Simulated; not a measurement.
**GaSb/InP: band offsets and transmission through a thin layer**

Is the second crystal in GaSb/InP a barrier for electrons, for holes, or both? The lead is GaSb zinc blende(111) and the layer set into it InP zinc blende(111), on a common net of side 4.214 Å (-4.2 % and +0.0 % against typed lattice constants near PBE's). Layer spacings come from each crystal relaxed along the normal on that net, and the joins take bond lengths estimated from both crystals. The first steps treat the bulk crystals alone. LDA has lattice constants of its own, so the true strain differs.

Method: LDA DFT, plane waves, PAW files, in the first sound run; inputs show where later runs differ.

Most raw output is cut from this account.

### Step 1. The structure

Symmetry: R3m, No. 160, trigonal system. The conventional cell has a = 4.214 Å, b = 4.214 Å, c = 11.089 Å, α = 90.00°, β = 90.00°, γ = 120.00°. Nearest to Ga lie 4 Sb at 2.60 to 2.77 Å. Nearest to Sb lie 4 Ga at 2.60 to 2.77 Å. Farther neighbours are not listed.

### Step 2. Relaxing along the normal, strain -0.0419, crystal GaSb zinc blende(111)

The crystal is held to the common net and relaxed along the normal.

Input file input.yaml:

```yaml
crystal:
  lattice:
    - [4.214, 0.0, 0.0]
    - [-2.107, 3.6494310515, 0.0]
    - [0.0, 0.0, 11.089200396]
  atoms:
    - { symbol: Ga, position: [0.0, 0.0, 0.0] }
    - { symbol: Sb, position: [0.0, 0.0, 0.25] }
    - { symbol: Ga, position: [0.3333333333, 0.6666666667, 0.3333333333] }
    - { symbol: Sb, position: [0.3333333333, 0.6666666667, 0.5833333333] }
    - { symbol: Ga, position: [0.6666666667, 0.3333333333, 0.6666666667] }
    - { symbol: Sb, position: [0.6666666667, 0.3333333333, 0.9166666667] }
kpoints:
  mp_grid: { grid: [6, 6, 2] }
scf:
  occupations: { method: fixed }
  max_iter: 120
hamiltonian:
  xc: lda
output: {}
relax:
  f_tol: 0.01
  max_steps: 40
  cell: { fix: [a, b, angles] }
```

Launch:

```bash
$ dft run input.yaml --threads 4 --pin off --max-ram 10240MiB --backend cpu --events-out ev --progress --plain --runs-dir out
```

Run time: 8.6 s. Hardware: 4 threads of Arm Neoverse V2, shared host; peak memory 0.51 GiB.

The steps of the relaxation:

| step | energy less that of the first step (eV) | largest force component (eV/Å) | pressure (GPa) | volume (Å³) |
| --- | --- | --- | --- | --- |
| 1 | 0.0000 | 0.4244 | -0.84 | 170.54 |
| 2 | -0.1668 | 0.4143 | 1.30 | 162.19 |
| 3 | -0.1869 | 0.1779 | 1.81 | 161.01 |
| 4 | -0.1942 | 0.0023 | 1.44 | 161.88 |
| 5* | -0.1926 | 0.0022 | 1.44 | 161.88 |

Relaxation steps marked * repeat the geometry before them on a plane-wave basis chosen anew for their cell, so energy and pressure can jump there.

Forces are held to the 18 operations that the run works with; a distortion that breaks them can't arise in this run.

| conventional cell, symmetrised | before | after | change |
| --- | --- | --- | --- |
| a (Å) | 4.214 | 4.214 | -0.0 % |
| b (Å) | 4.214 | 4.214 | -0.0 % |
| c (Å) | 11.089 | 10.526 | -5.1 % |
| volume (Å³/atom) | 28.42 | 26.98 | -5.1 % |

The atoms that moved most (Å, as changes of fractional coordinates times the final cell):

| atom | dx | dy | dz | length |
| --- | --- | --- | --- | --- |
| Sb6 | 0.000 | 0.000 | -0.010 | 0.010 |
| Ga5 | 0.000 | 0.000 | 0.010 | 0.010 |
| Ga1 | 0.000 | 0.000 | 0.010 | 0.010 |
| Ga3 | 0.000 | 0.000 | 0.010 | 0.010 |
| Sb4 | 0.000 | 0.000 | -0.010 | 0.010 |
| Sb2 | 0.000 | 0.000 | -0.010 | 0.010 |

Final coordinates:

```xyz
6
Lattice="4.2140 0.0000 0.0000 -2.1070 3.6494 0.0000 0.0000 0.0000 10.5260" Properties=species:S:1:pos:R:3 pbc="T T T"
Ga    0.0000    0.0000    0.0103
Sb    0.0000    0.0000    2.6212
Ga    0.0000    2.4330    3.5190
Sb    0.0000    2.4330    6.1299
Ga    2.1070    1.2165    7.0276
Sb    2.1070    1.2165    9.6386
```

Numbers from this step:

| Quantity | Value |
| --- | --- |
| free energy | -30129.0720 eV |
| Fermi energy | 8.241 eV |
| pressure | 1.443 GPa |

The relaxation ends with a largest force component of 0.0022 eV/Å.

### Step 3. The bulk crystal and its band edges, strain -0.0419, crystal GaSb zinc blende(111)

The band edges of this cell are searched, off the mesh as well.

Input file input.yaml:

```yaml
crystal:
  lattice:
    - [4.214, 0.0, 0.0]
    - [-2.107, 3.6494310515, 0.0]
    - [0.0, 0.0, 10.5260331071]
  atoms:
    - { symbol: Ga, position: [0.0, 0.0, 0.0009765028] }
    - { symbol: Sb, position: [0.0, 0.0, 0.2490234972] }
    - { symbol: Ga, position: [0.3333333333, 0.6666666667, 0.3343098361] }
    - { symbol: Sb, position: [0.3333333333, 0.6666666667, 0.5823568305] }
    - { symbol: Ga, position: [0.6666666667, 0.3333333333, 0.6676431695] }
    - { symbol: Sb, position: [0.6666666667, 0.3333333333, 0.9156901639] }
kpoints:
  mp_grid: { grid: [8, 8, 4] }
  band_path: { path: [VBM, CBM], npoints: 24 }
scf:
  occupations: { method: fixed }
  max_iter: 120
hamiltonian:
  xc: lda
output:
  eigenvalues: true
checkpoint:
  write: GaSb.run
  compress: false
  write_wavefunctions: false
```

Elapsed: 27 s, on 4 threads; peak memory 0.54 GiB; 1.8 min of CPU time.

Numbers from this step:

```yaml
free_energy: -30129.1192 eV
fermi_energy: 8.237 eV
gap_on_the_k_mesh: 0.1822 eV
gap_on_path: 0.1822 eV, by band count; negative where bands overlap
edge_places_on_path: 0, 0 1/A along the path
```

Levels at VBM (eV): -5.55, -5.55, -0.99, -0.99, -0.99, -0.99, -0.19, 0.00, 0.00, 0.18, 0.73, 0.73, 2.60, 2.76, 2.76, 3.79, 3.79, 3.79.

The searched edges give 0.182 eV, as on the mesh.

### Step 4. Relaxing along the normal, strain -0.0001, crystal InP zinc blende(111)

System of this step: InP. The structure is cubic, space group F-43m (No. 216). Conventional cell: a = 5.960 Å, b = 5.960 Å, c = 5.960 Å, α = 90.00°, β = 90.00°, γ = 90.00°. Nearest to In lie 4 P at 2.58 Å. P has 4 In at 2.58 Å nearest. Farther neighbours are not listed.

Input file input.yaml:

```yaml
crystal:
  lattice:
    - [4.214, 0.0, 0.0]
    - [-2.107, 3.6494310515, 0.0]
    - [0.0, 0.0, 10.323633939]
  atoms:
    - { symbol: In, position: [0.0, 0.0, 0.0] }
    - { symbol: P, position: [0.0, 0.0, 0.25] }
    - { symbol: In, position: [0.3333333333, 0.6666666667, 0.3333333333] }
    - { symbol: P, position: [0.3333333333, 0.6666666667, 0.5833333333] }
    - { symbol: In, position: [0.6666666667, 0.3333333333, 0.6666666667] }
    - { symbol: P, position: [0.6666666667, 0.3333333333, 0.9166666667] }
kpoints:
  mp_grid: { grid: [6, 6, 4] }
scf:
  occupations: { method: fixed }
  max_iter: 120
hamiltonian:
  xc: lda
output: {}
relax:
  f_tol: 0.01
  max_steps: 40
  cell: { fix: [a, b, angles] }
```

Run time: 9.5 s. Hardware: 4 threads; peak memory 0.43 GiB.

Step by step:

| step | energy less that of the first step (eV) | largest force component (eV/Å) | pressure (GPa) | volume (Å³) |
| --- | --- | --- | --- | --- |
| 1 | 0.0000 | 0.0004 | -4.12 | 158.76 |
| 2 | -0.0685 | 0.0144 | -1.23 | 151.02 |
| 3 | -0.0777 | 0.0231 | -2.09 | 153.11 |
| 4 | -0.0778 | 0.0066 | -2.05 | 153.03 |
| 5* | -0.0768 | 0.0063 | -2.05 | 153.03 |

Relaxation steps marked * repeat the geometry before them on a plane-wave basis chosen anew for their cell, so energy and pressure can jump there.

The run keeps the 18 symmetry operations that it works with, so distortions that break them were not tested.

| cell as run | before | after | change |
| --- | --- | --- | --- |
| a (Å) | 4.214 | 4.214 | -0.0 % |
| b (Å) | 4.214 | 4.214 | -0.0 % |
| c (Å) | 10.324 | 9.951 | -3.6 % |
| volume (Å³/atom) | 26.46 | 25.50 | -3.6 % |

The atoms that moved most (Å, as changes of fractional coordinates times the final cell):

| atom | dx | dy | dz | length |
| --- | --- | --- | --- | --- |
| P4 | 0.000 | 0.000 | 0.021 | 0.021 |
| In1 | 0.000 | 0.000 | -0.021 | 0.021 |
| P2 | 0.000 | 0.000 | 0.021 | 0.021 |
| In3 | 0.000 | 0.000 | -0.021 | 0.021 |
| In5 | 0.000 | 0.000 | -0.021 | 0.021 |
| P6 | 0.000 | 0.000 | 0.021 | 0.021 |

Final coordinates:

```xyz
6
Lattice="4.2140 0.0000 0.0000 -2.1070 3.6494 0.0000 0.0000 0.0000 9.9505" Properties=species:S:1:pos:R:3 pbc="T T T"
In    0.0000    0.0000   -0.0208
P     0.0000    0.0000    2.5084
In    0.0000    2.4330    3.2960
P     0.0000    2.4330    5.8253
In    2.1070    1.2165    6.6129
P     2.1070    1.2165    9.1421
```

This step gave:

```
free energy  : -18550.5715 eV
Fermi energy : 6.702 eV
pressure     : -2.055 GPa
```

The relaxation ends with a largest force component of 0.0063 eV/Å.

### Step 5. The bulk crystal and its band edges, strain -0.0001, crystal InP zinc blende(111)

The band edges of the next crystal.

Input file input.yaml:

```yaml
crystal:
  lattice:
    - [4.214, 0.0, 0.0]
    - [-2.107, 3.6494310515, 0.0]
    - [0.0, 0.0, 9.950517989]
  atoms:
    - { symbol: In, position: [0.0, 0.0, -0.0020915917] }
    - { symbol: P, position: [0.0, 0.0, 0.2520915917] }
    - { symbol: In, position: [0.3333333333, 0.6666666667, 0.3312417416] }
    - { symbol: P, position: [0.3333333333, 0.6666666667, 0.585424925] }
    - { symbol: In, position: [0.6666666667, 0.3333333333, 0.664575075] }
    - { symbol: P, position: [0.6666666667, 0.3333333333, 0.9187582584] }
kpoints:
  mp_grid: { grid: [8, 8, 4] }
  band_path: { path: [VBM, CBM], npoints: 24 }
scf:
  occupations: { method: fixed }
  max_iter: 120
hamiltonian:
  xc: lda
output:
  eigenvalues: true
checkpoint:
  write: InP.run
  compress: false
  write_wavefunctions: false
```

Run time: 15 s. Hardware: 4 threads; peak memory 0.45 GiB.

This step gave:

```yaml
free_energy: -18550.5881 eV
fermi_energy: 6.700 eV
gap_on_the_k_mesh: 0.2669 eV
gap_on_path: 0.2639 eV, by band count; negative where bands overlap
edge_places_on_path: 0, 0.02727 1/A along the path
```

Electronic bands along the path, in eV, zero at the Fermi level (highest filled level under fixed occupations); v1 is the highest filled band, c1 the lowest empty one:

| point | v4 | v3 | v2 | v1 | c1 | c2 | c3 | c4 |
| --- | --- | --- | --- | --- | --- | --- | --- | --- |
| VBM | -1.01 | -0.28 | -0.20 | 0.00 | 0.33 | 1.06 | 1.06 | 3.71 |
| halfway | -1.02 | -0.22 | -0.20 | 0.00 | 0.29 | 1.04 | 1.04 | 3.71 |
| CBM | -1.03 | -0.20 | -0.20 | 0.00 | 0.27 | 1.03 | 1.03 | 3.71 |

The searched edges give 0.264 eV, against 0.267 eV on the mesh.

### Step 6. T(E) of the stack, stack GaSb 10 / InP 2, barrier thickness 3.62 Å

This step: LDA DFT, plane waves, PAW files; ballistic transmission by layer matching, the first crystal as both leads.

System of this step: GaSb (10) / InP (2). The cell holds 12 atoms: 5 Sb, 5 Ga, 1 P and 1 In. Its edges and angles: a = 4.214 Å, b = 4.214 Å, c = 20.860 Å, α = 90.0°, β = 90.0°, γ = 120.0°. Regions: 0: GaSb, 10 atoms (5 Sb and 5 Ga); 1: InP, 2 atoms (1 P and 1 In). The structure's axis is c.

The layer is set into the first crystal, whose middle serves as both leads. T(E) is solved over a window about the lead's gap, at the wavevectors (0, 0).

Input file input.yaml:

```yaml
crystal:
  lattice:
    - [4.214, 0.0, 0.0]
    - [-2.107, 3.6494310515, 0.0]
    - [0.0, 0.0, 20.8602278415]
  atoms:
    - { symbol: Sb, position: [0.0, 0.0, 0.0] }
    - { symbol: Ga, position: [0.3333333333, 0.6666666667, 0.0430353318] }
    - { symbol: Sb, position: [0.3333333333, 0.6666666667, 0.168199395] }
    - { symbol: Ga, position: [0.6666666667, 0.3333333333, 0.2112347268] }
    - { symbol: Sb, position: [0.6666666667, 0.3333333333, 0.33639879] }
    - { symbol: Ga, position: [0.0, 0.0, 0.3794341218] }
    - { symbol: Sb, position: [0.0, 0.0, 0.504598185] }
    - { symbol: Ga, position: [0.3333333333, 0.6666666667, 0.5476335168] }
    - { symbol: Sb, position: [0.3333333333, 0.6666666667, 0.67279758] }
    - { symbol: Ga, position: [0.6666666667, 0.3333333333, 0.7158329118] }
    - { symbol: P, position: [0.6666666667, 0.3333333333, 0.8265748761] }
    - { symbol: In, position: [0.0, 0.0, 0.8643302159] }
kpoints:
  mp_grid: { grid: [8, 8, 1] }
scf:
  occupations: { method: fermi_dirac, width: 0.02585 }
  max_iter: 120
hamiltonian:
  xc: lda
output:
  eigenvalues: true
  transmission:
    leads: [[4, 6]]
    kpoints: [[0.0, 0.0]]
    e_range: [-1.59, 2.11]
    de: 0.05
  write_potential: true
  write_density: true
  volumetric_format: npy
```

Run time: 14 s. Hardware: 4 threads; peak memory 1 GiB; 55 s of CPU time.

Numbers from this step:

```
free energy                      : -56398.7742 eV
Fermi energy                     : 8.059 eV
potential step in the lower lead : 17.8 meV
```

One spin. Transmission, mean over the listed wavevectors against energy, zero at the Fermi level:

| energy (eV) | transmission, mean over the listed wavevectors |
| --- | --- |
| -1.390 | 0.974 |
| -1.190 | 0.978 |
| -0.990 | 1.17 |
| -0.790 | 1.39 |
| -0.590 | 1.56 |
| -0.390 | 1.68 |
| -0.290 | 1.71 |
| -0.190 | 1.66 |
| 0.010 | 0.403 |
| 0.210 | 0 |
| 0.410 | 0.283 |
| 0.610 | 0.855 |
| 0.810 | 0.940 |
| 0.860 | 0.946 |
| 1.010 | 0.906 |
| 1.210 | 0.156 |
| 1.410 | 0 |
| 1.610 | 0 |
| 1.810 | 0 |
| 2.010 | 0 |

Lower lead, k parallel (0, 0); values up to 1.5 1/Å, a degenerate pair printed once or twice; energies at which all values exceed this have no row. Table of Im kz of the slowest decaying states by energy, zero at the Fermi level:

| energy (eV) | decay 1 (Å⁻¹) | decay 2 (Å⁻¹) | decay 3 (Å⁻¹) | decay 4 (Å⁻¹) |
| --- | --- | --- | --- | --- |
| -1.390 | 0.292 | 1.01 | 1.12 | 1.13 |
| -1.190 | 0.0828 | 0.932 | 1.10 | 1.15 |
| -0.990 | 0.865 | 1.08 | 1.15 | - |
| -0.790 | 0.800 | 1.06 | 1.15 | - |
| -0.590 | 0.734 | 1.05 | 1.14 | - |
| -0.390 | 0.664 | 1.03 | 1.13 | - |
| -0.190 | 0.590 | 1.01 | 1.12 | - |
| 0.010 | 0.0199 | 0.506 | 0.990 | 1.11 |
| 0.210 | 0.00648 | 0.156 | 0.407 | 0.970 |
| 0.410 | 0.214 | 0.275 | 0.949 | 1.09 |
| 0.610 | 0.248 | 0.928 | 1.07 | - |
| 0.810 | 0.270 | 0.906 | 1.06 | - |
| 1.010 | 0.282 | 0.883 | 1.04 | - |
| 1.210 | 0.287 | 0.858 | 1.03 | - |
| 1.410 | 0.113 | 0.287 | 0.833 | 1.01 |
| 1.610 | 0.147 | 0.281 | 0.807 | 0.992 |
| 1.810 | 0.164 | 0.270 | 0.779 | 0.973 |
| 2.010 | 0.171 | 0.253 | 0.750 | 0.955 |

Lower lead, k parallel (0, 0). Re kz of states that move upwards against energy, zero at the Fermi level:

| energy (eV) | channel 1 (Å⁻¹) | channel 2 (Å⁻¹) | channel 3 (Å⁻¹) |
| --- | --- | --- | --- |
| -1.59 | -0.165 | - | - |
| -1.49 | -0.155 | - | - |
| -1.39 | -0.145 | - | - |
| -1.29 | -0.135 | - | - |
| -1.19 | -0.125 | - | - |
| -1.09 | -0.712 | -0.712 | -0.115 |
| -0.99 | -0.622 | -0.622 | -0.105 |
| -0.89 | -0.553 | -0.553 | -0.0944 |
| -0.79 | -0.495 | -0.495 | -0.0841 |
| -0.69 | -0.442 | -0.442 | -0.0737 |
| -0.59 | -0.392 | -0.392 | -0.0631 |
| -0.49 | -0.345 | -0.345 | -0.0523 |
| -0.39 | -0.299 | -0.299 | -0.0410 |
| -0.29 | -0.252 | -0.252 | -0.0290 |
| -0.19 | -0.202 | -0.202 | -0.0143 |
| -0.09 | -0.145 | -0.145 | - |
| 0.01 | -0.0622 | -0.0622 | - |
| 0.11 | - | - | - |
| 0.21 | - | - | - |
| 0.31 | 0.0232 | - | - |
| 0.41 | 0.0378 | - | - |
| 0.51 | 0.0516 | - | - |
| 0.61 | -0.766 | 0.0656 | - |
| 0.71 | -0.642 | 0.0802 | - |
| 0.81 | -0.559 | 0.0960 | - |
| 0.91 | -0.489 | 0.114 | - |
| 1.01 | -0.425 | 0.134 | - |
| 1.11 | -0.360 | 0.162 | - |
| 1.21 | -0.271 | 0.218 | - |
| 1.31 | - | - | - |
| 1.41 | - | - | - |
| 1.51 | - | - | - |
| 1.61 | - | - | - |
| 1.71 | - | - | - |
| 1.81 | - | - | - |
| 1.91 | - | - | - |
| 2.01 | - | - | - |
| 2.11 | - | - | - |

At the listed wavevectors the lead's channels close after +0.01 eV and open again at +0.26 eV (grid energies). At +0.46 eV, 0.2 eV over the upper of these grid energies, the mean transmission is 0.52, and at -0.19 eV it is 1.7. In the worse lead the potential repeats within 18 meV, which the program lets pass.

(Part 1 of 2 ends here.)

[Logs are printed without paths, hosts, clocks, repeated set-up lines and the standing remarks that a program may print on its own settings, such as how far it seeks lower states.]

[Hosts, paths, dates, database ids (printed as entryN), source tags and the programs' standing remarks are cut or masked in the printed files.]
